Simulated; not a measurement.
# Calculated records

```xyz
8
Lattice="2.939 2.939 0.000 -2.939 2.939 0.000 0.000 0.000 11.618" Properties=species:S:1:pos:R:3 pbc="T T T" subject="(PbS)3(AgBr)1 [001] superlattice, started as rocksalt type: from the cell to its phonons" method="DFT PBEsol, scalar-relativistic, plane waves, PAW" program="unnamed code" settings_of_one_run="cutoff 420 eV, 8×8×4 k-mesh, Gaussian occupations, smearing width 0.1 eV" cost="4 runs, 2.7 min in all on 8 threads of Arm Neoverse V2, shared host (the runs of this entry)" notes="The structure was built from a prototype and need not be the compound’s stable phase. With no gap, or one that is small against the smearing, the frequencies hang on the k mesh and the smearing, most of all near Kohn anomalies. A semilocal functional can close a gap that the real compound would have, so the metallic treatment may be an artefact of the level. Spin-orbit coupling is left out, which can matter for the heavy elements here. The starting cell was built on a prototype and not taken from a measurement, so the phase need not exist. These are harmonic frequencies at zero temperature: anharmonic shifts, linewidths and thermal expansion are left out." space_group_after_relaxation_within_0p01_a="P4/mmm" volume_per_atom="25.1 Å³" gap_on_the_k_mesh="0.0281 eV" highest_optical_mode_at_the_zone_centre_no_lo_to_term="214 cm⁻¹" lowest_optical_zone_centre_mode="25.5 cm⁻¹" imaginary_modes_at_gamma_the_only_wavevector_solved="none"
Ag    0.000    2.939    8.713
Br    0.000    0.000    8.713
Pb    0.000    0.000    0.043
Pb    0.000    2.939    2.904
Pb    0.000    0.000    5.766
S     0.000    2.939   -0.165
S     0.000    0.000    2.904
S     0.000    2.939    5.974
```

[Logs are printed without paths, hosts, clocks, repeated set-up lines and the standing remarks that a program may print on its own settings, such as how far it seeks lower states.]

[Hosts, paths, dates, database ids (printed as entryN), source tags and the programs' standing remarks are cut or masked in the printed files.]
